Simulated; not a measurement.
# From PBE to G0W0: ZrSe2 (1T monolayer)

Wanted: the gap of ZrSe2 (1T monolayer) with a many-body correction, and the time that it takes.

Program: an electronic-structure code. Level of theory: PBE, then G0W0 on it, plane waves, PAW. Results are calculated unless marked as measured.

This is a report of a sequence of runs, with most program output left out.

In doubt: masses and optical values from hybrid runs of this build are listed as unsure (in some of the runs), which bears on the screening that GW takes from such a start.

## 1. Starting point

The cell holds 3 atoms: 1 Zr and 2 Se. Its edges and angles: a = 3.764 Å, b = 3.764 Å, c = 29.600 Å, α = 90.0°, β = 90.0°, γ = 120.0°. Vacuum lies along c.

The structure was relaxed with PBE-D3(BJ). The runs that relaxed it are not among those shown. The Coulomb interaction is cut off across the vacuum.

## 2. The PBE band structure

Levels along a band path and on the mesh show where this functional puts the band edges.

This step: DFT, PBE, plane waves, PAW; PAW set soft_1.

input.yaml reads:

```yaml
crystal:
  lattice:
    - [3.7636577086, 0.0, 0.0]
    - [-1.8818288543, 3.2594231868, 0.0]
    - [0.0, 0.0, 29.6]
  atoms:
    - { symbol: Zr, position: [0.0, 0.0, 0.5] }
    - { symbol: Se, position: [0.3333333333, 0.6666666667, 0.5536515702] }
    - { symbol: Se, position: [0.6666666667, 0.3333333333, 0.4463484298] }
  periodic: [true, true, false]
kpoints:
  mp_grid: { grid: [6, 6, 1] }
  band_path:
    path:
      - [0, 0, 0]
      - [0.5, 0, 0]
      - [0.3333333333333, 0.3333333333333, 0]
      - [0, 0, 0]
    npoints: 10
hamiltonian:
  xc: pbe
  pseudopotentials: { kind: paw, paw: { folder: soft_1 } }
scf:
  occupations: { method: fermi_dirac, width: 0.02 }
  n_extra_bands: 5
output:
  eigenvalues: true
  write_density: true
  write_potential: true
  elf: true
  volumetric_format: npy
```

Started as:

```bash
$ dft run input.yaml --threads 8 --pin off --max-ram 17510MiB --backend cpu --events-out ev --progress --plain --runs-dir out
```

Wall time 1.8 s (8 threads of Arm Neoverse V1, shared host); peak memory 0.72 GiB.

This step gave:

| Quantity | Value |
| --- | --- |
| filled bands | 22 |
| gap | 0.4000 eV |
| valence top at | Γ |
| conduction bottom at | M |
| least direct gap | 1.091 eV |
| cell height | 29.60 Å |
| thickness between outer atoms | 3.176 Å |
| ionisation potential (top face) | 5.538 eV |
| electron affinity (top face) | 5.138 eV |

Over mesh and path the gap is 0.400 eV, from k = Γ to k = (0.500, 0.000, 0.000). The least direct gap found is 1.091 eV, at k = Γ. The program's warnings for this run: xc potential rough in thin density.

The electronic bands at the labelled points (eV, zero at the top of the highest nominally filled band):

| point | band 19 | band 20 | band 21 | band 22 | band 23 | band 24 | band 25 | band 26 |
| --- | --- | --- | --- | --- | --- | --- | --- | --- |
| Γ | -2.52 | -1.22 | 0.00 | 0.00 | 1.09 | 1.09 | 1.64 | 4.49 |
| halfway | -2.57 | -2.35 | -0.97 | -0.86 | 0.80 | 2.21 | 2.43 | 3.68 |
| M | -2.63 | -2.48 | -1.56 | -1.06 | 0.40 | 2.62 | 3.00 | 4.76 |
| halfway | -2.55 | -2.42 | -2.11 | -1.63 | 1.20 | 2.58 | 2.72 | 4.15 |
| K | -3.48 | -2.18 | -2.18 | -2.04 | 1.87 | 2.41 | 2.41 | 4.41 |
| halfway | -2.88 | -2.12 | -1.77 | -0.87 | 1.37 | 1.76 | 2.76 | 3.74 |
| Γ | -2.52 | -1.22 | 0.00 | 0.00 | 1.09 | 1.09 | 1.64 | 4.49 |

Electrostatic potential energy in the ca plane at fractional y = 0.000, with atoms of Zr within 0.2 Å of it. With pseudopotentials it is smooth inside the atoms' cores, unlike the true potential.

Values in eV, 6 rows by 16 columns, each cell a mean:
```
  0   0   0   0   0   0  -1  -8 -39 -34  -5  -1   0   0   0   0
  0   0   0   0   0   0  -2  -5 -17 -14  -4  -1   0   0   0   0
  0   0   0   0   0   0  -3  -7  -5  -5  -7  -2   0   0   0   0
  0   0   0   0   0   0  -3  -6  -6  -6  -6  -2   0   0   0   0
  0   0   0   0   0   0  -1  -6 -26 -21  -4  -1   0   0   0   0
  0   0   0   0   0   0  -1  -9 -41 -37  -5  -1   0   0   0   0
```
Columns run along c (16.0 Å, from fractional 0.20 to 0.74 of the cell; values clipped at the 3rd and 97th percentile), rows up along a (3.8 Å). Atoms in or near the plane, at fractional coordinates: Zr at (0.50, 0.00).

Valence density in the ca plane at fractional y = 0.000, with atoms of Zr within 0.2 Å of it. It is the smooth field of the valence electrons, not physical close to the nuclei.

Values in e/Å³, 6 rows by 16 columns, each cell a mean:
```
0.0 0.0 0.0 0.0 0.0 0.0 0.0 0.2 2.6 2.0 0.1 0.0 0.0 0.0 0.0 0.0
0.0 0.0 0.0 0.0 0.0 0.0 0.1 0.2 0.5 0.4 0.2 0.1 0.0 0.0 0.0 0.0
0.0 0.0 0.0 0.0 0.0 0.0 0.2 0.3 0.2 0.2 0.3 0.1 0.0 0.0 0.0 0.0
0.0 0.0 0.0 0.0 0.0 0.0 0.1 0.3 0.2 0.2 0.3 0.1 0.0 0.0 0.0 0.0
0.0 0.0 0.0 0.0 0.0 0.0 0.1 0.2 1.0 0.7 0.2 0.0 0.0 0.0 0.0 0.0
0.0 0.0 0.0 0.0 0.0 0.0 0.0 0.2 3.1 2.4 0.1 0.0 0.0 0.0 0.0 0.0
```
Columns run along c (16.0 Å, from fractional 0.20 to 0.74 of the cell), rows up along a (3.8 Å). Atoms in or near the plane, at fractional coordinates: Zr at (0.50, 0.00).

## 3. The quasiparticle correction

G0W0 replaces the xc potential by a self-energy built once from the orbitals of the start. Levels are corrected in the window of bands that the input names, at points of the mesh.

This step: G0W0 on PBE, plane waves, PAW; PAW set soft_1.

input.yaml, the sections that differ from step 2:

```yaml
kpoints:
  mp_grid: { grid: [6, 6, 1] }
scf:
  occupations: { method: fixed }
  convergence: { dr2_threshold: 1.0e-10 }
gw:
  n_empty_bands: 535
  ecut_chi: 75.0
  qp_bands: [v2, c2]
  qp_kpoints: band_edges
  screening: { model: contour_deformation }
# crystal, hamiltonian: as in step 2
# output: removed
```

Elapsed: 2.3 min, on 8 threads; peak memory 5.5 GiB; 18 min of CPU time.

Numbers from this step:

```yaml
bands_summed: 557
plane_waves_in_the_screening_matrix: 551
q_points_in_the_mesh: 36
g0w0_gap_over_the_corrected_points: 1.203 eV
k_of_the_valence_top: 0, 0, 0
k_of_the_conduction_bottom: 0, -0.5, 0
starting_gap_on_the_mesh: 0.4000 eV
z_at_the_valence_top: 0.6909
z_at_the_conduction_bottom: 0.6844
least_direct_g0w0_gap_over_the_corrected_points: 2.008 eV
```

Over 6 of 7 irreducible mesh points the G0W0 gap is 1.203 eV, from k = Γ to k = (0.000, -0.500, 0.000). The PBE gap of this run on the mesh is 0.400 eV. The two states that bound the G0W0 gap lie that far apart at the start, so the correction of the gap is 1.203 − 0.400 = +0.803 eV.

Labels follow the order of the start: v1 is the top filled band, c1 the lowest empty one; levels that stay degenerate share a row, the window can cut a multiplet, doubted levels are not marked in this list, bands outside the window were not corrected, and the list may be a part of the corrected levels. The levels before and after the correction (eV, zero at the valence-band top of each column):

|  | conduction bottom | valence top |
| --- | --- | --- |
| Kohn-Sham | 0.40 | 0.00 |
| G0W0 | 1.20 | 0.00 |

```
                   level  occupation  energy (eV)
Kohn-Sham        Γ v2-v1           2        0.000
Kohn-Sham        Γ c1-c2           0        1.091
Kohn-Sham  (0 -0.5 0) v2           2       -1.556
Kohn-Sham  (0 -0.5 0) v1           2       -1.060
Kohn-Sham  (0 -0.5 0) c1           0        0.400
Kohn-Sham  (0 -0.5 0) c2           0        2.622
     G0W0        Γ v2-v1           2        0.000
     G0W0        Γ c1-c2           0        2.008
     G0W0  (0 -0.5 0) v2           2       -1.676
     G0W0  (0 -0.5 0) v1           2       -1.150
     G0W0  (0 -0.5 0) c1           0        1.203
     G0W0  (0 -0.5 0) c2           0        3.617
```

The parts of the quasiparticle energy for the two states that bound the G0W0 gap, in eV on the run's own scale (QP = start + Σx + Σc − Vxc, with Σc at the quasiparticle energy):

```csv
edge,k,band,start,Σx,Σc,Vxc,Z,QP
valence top,Γ,21,−5.538,−17.439,1.411,−15.684,0.691,−5.883
conduction bottom,"(0.000, -0.500, 0.000)",23,−5.138,−10.144,−4.037,−14.639,0.684,−4.680
```

## 4. Spin-orbit coupling

This run has two-component orbitals with spin-orbit coupling.

This step: DFT, PBE with spin-orbit coupling, plane waves, PAW; PAW set soft_1.

input.yaml reads:

```yaml
crystal:
  lattice:
    - [3.7636577086, 0.0, 0.0]
    - [-1.8818288543, 3.2594231868, 0.0]
    - [0.0, 0.0, 29.6]
  atoms:
    - { symbol: Zr, position: [0.0, 0.0, 0.5] }
    - { symbol: Se, position: [0.3333333333, 0.6666666667, 0.5536515702] }
    - { symbol: Se, position: [0.6666666667, 0.3333333333, 0.4463484298] }
  periodic: [true, true, false]
kpoints:
  mp_grid: { grid: [6, 6, 1] }
  band_path:
    path: [[0.0, 0.0, 0.0], [0.5, 0.0, 0.0], [0.3333333333, 0.3333333333, 0.0]]
    npoints: 1
hamiltonian:
  xc: pbe
  pseudopotentials: { kind: paw_fr, paw: { folder: soft_1 } }
scf:
  occupations: { method: fermi_dirac, width: 0.02 }
  n_extra_bands: 10
magnetization:
  noncollinear: true
  spin_orbit: true
output:
  eigenvalues: true
  write_density: true
  write_potential: true
  elf: true
  volumetric_format: npy
```

Run time: 7.9 s. Hardware: 8 threads; peak memory 1.8 GiB.

This step gave:

```yaml
gap: 0.2447 eV
valence_top_at: Γ
conduction_bottom_at: M
least_direct_gap: 0.9299 eV
cell_height: 29.60 Å
thickness_between_outer_atoms: 3.176 Å
ionisation_potential_top_face: 5.378 eV
electron_affinity_top_face: 5.134 eV
```

Over mesh and listed points the gap is 0.245 eV, from k = Γ to k = (0.500, 0.000, 0.000). The least direct gap found is 0.930 eV, at k = Γ. PBE+SOC against PBE: 0.245 − 0.400 = −0.155 eV, with the same mesh, set of files (read in its fully relativistic form for the spin-orbit run) and cutoff, and both edges at the same k points. The spin-orbit run sees mesh and listed points alone, so its gap is an upper bound: the coupling can move an edge off these points, and the change over the zone, its sign included where it is small, is not known. The program's warnings for this run: xc potential rough in thin density.

## 5. Side by side

Each gap is the least one over the points named; times are wall times on shared hosts, not benchmarks. A G0W0 time includes the run's own self-consistent start. Runs with listed points see these and the mesh alone, so an edge that moves elsewhere is missed. Rows marked * are further runs, not shown as steps, whose inputs differ from the G0W0 step on the same start in the columns given; solver thresholds can differ too. Symmetry makes (0.500, 0.000, 0.000) and (0.000, -0.500, 0.000) one point.

```
    level   mesh       files, cutoff  bands summed, screening                          points  gap (eV)  valence top       conduction bottom  least direct gap (eV)     time
      PBE  6×6×1  soft_1 PAW, 420 eV                        -                   mesh and path     0.400            Γ   (0.500, 0.000, 0.000)                  1.091    1.8 s
  PBE+SOC  6×6×1  soft_1 PAW, 420 eV                        -          mesh and listed points     0.245            Γ   (0.500, 0.000, 0.000)                  0.930    7.9 s
G0W0@PBE*  6×6×1  soft_1 PAW, 420 eV               238, 41 eV  6 of 7 irreducible mesh points     1.112            Γ  (0.000, -0.500, 0.000)                  1.933     27 s
 G0W0@PBE  6×6×1  soft_1 PAW, 420 eV               557, 75 eV  6 of 7 irreducible mesh points     1.203            Γ  (0.000, -0.500, 0.000)                  2.008  2.3 min
```

## 6. Results

| Item | Value |
| --- | --- |
| PBE gap over mesh and path | 0.400 eV, from k = Γ to k = (0.500, 0.000, 0.000) |
| G0W0@PBE gap over 6 of 7 irreducible mesh points | 1.203 eV, from k = Γ to k = (0.000, -0.500, 0.000) |
| PBE+SOC gap over mesh and listed points | 0.245 eV |
| GW settings | 6×6×1 mesh, 535 empty bands, screening to 75 eV, PAW set soft_1 files |
| known limits | finite bands, screening cutoff and k mesh; no spin-orbit coupling in G0W0 |

What this shows: Over 6 of 7 irreducible mesh points the G0W0 gap is 1.203 eV, from k = Γ to k = (0.000, -0.500, 0.000). The PBE gap of this run on the mesh is 0.400 eV. The two states that bound the G0W0 gap lie that far apart at the start, so the correction of the gap is 1.203 − 0.400 = +0.803 eV. The valence state moves by −5.883 − (−5.538) = −0.345 eV and the conduction state by −4.680 − (−5.138) = +0.458 eV, on the run's own scale; with 238 bands the edge states move by −0.054 and +0.658 eV, so the split between the edges depends on the bands and cutoff. Both edges that PBE shows over mesh and path lie at k points where levels were corrected. Levels at other points were not corrected, so a lower G0W0 gap elsewhere in the zone is not ruled out. From 238 bands and 41 eV to 557 bands and 75 eV the gap moves by 1.203 − 1.112 = +0.091 eV; bands and screening cutoff rise together, so their parts are not told apart. Two runs can't test a law of convergence, so the limit is not known. G0W0 on other starts in this series, not shown as steps and not all at these settings: 1.527 eV on HSE06 (6×6×1, soft_1 PAW, 270 bands, 45 eV). PBE+SOC against PBE: 0.245 − 0.400 = −0.155 eV, with the same mesh, set of files (read in its fully relativistic form for the spin-orbit run) and cutoff, and both edges at the same k points. The spin-orbit run sees mesh and listed points alone, so its gap is an upper bound: the coupling can move an edge off these points, and the change over the zone, its sign included where it is small, is not known. What spin-orbit coupling does to the G0W0 levels was not computed, so no sum with the G0W0 gap is formed. The G0W0 runs are scalar-relativistic. No pair of G0W0 runs that differ in the mesh alone is shown (6×6×1 is a supercell whose nearest images lie 23 Å apart), so the error from the mesh is not known here. G0W0 is shown with one set of atomic data (soft_1 PAW), so the error from the files is not known here.

[Paths, hosts, dates, memory and timing lines, banners, echoed tables and standing remarks are left out of the program output.]

[Logs are printed without paths, hosts, clocks, repeated set-up lines and the standing remarks that a program may print on its own settings, such as how far it seeks lower states.]

[Runs of the session that timed out or met a known fault of the program may be left out.]

[Cells called generated may have been cut or substituted from an entry of the Crystallography Open Database or the Materials Project.]

[Hosts, paths, dates, database ids (printed as entryN), source tags and the programs' standing remarks are cut or masked in the printed files.]
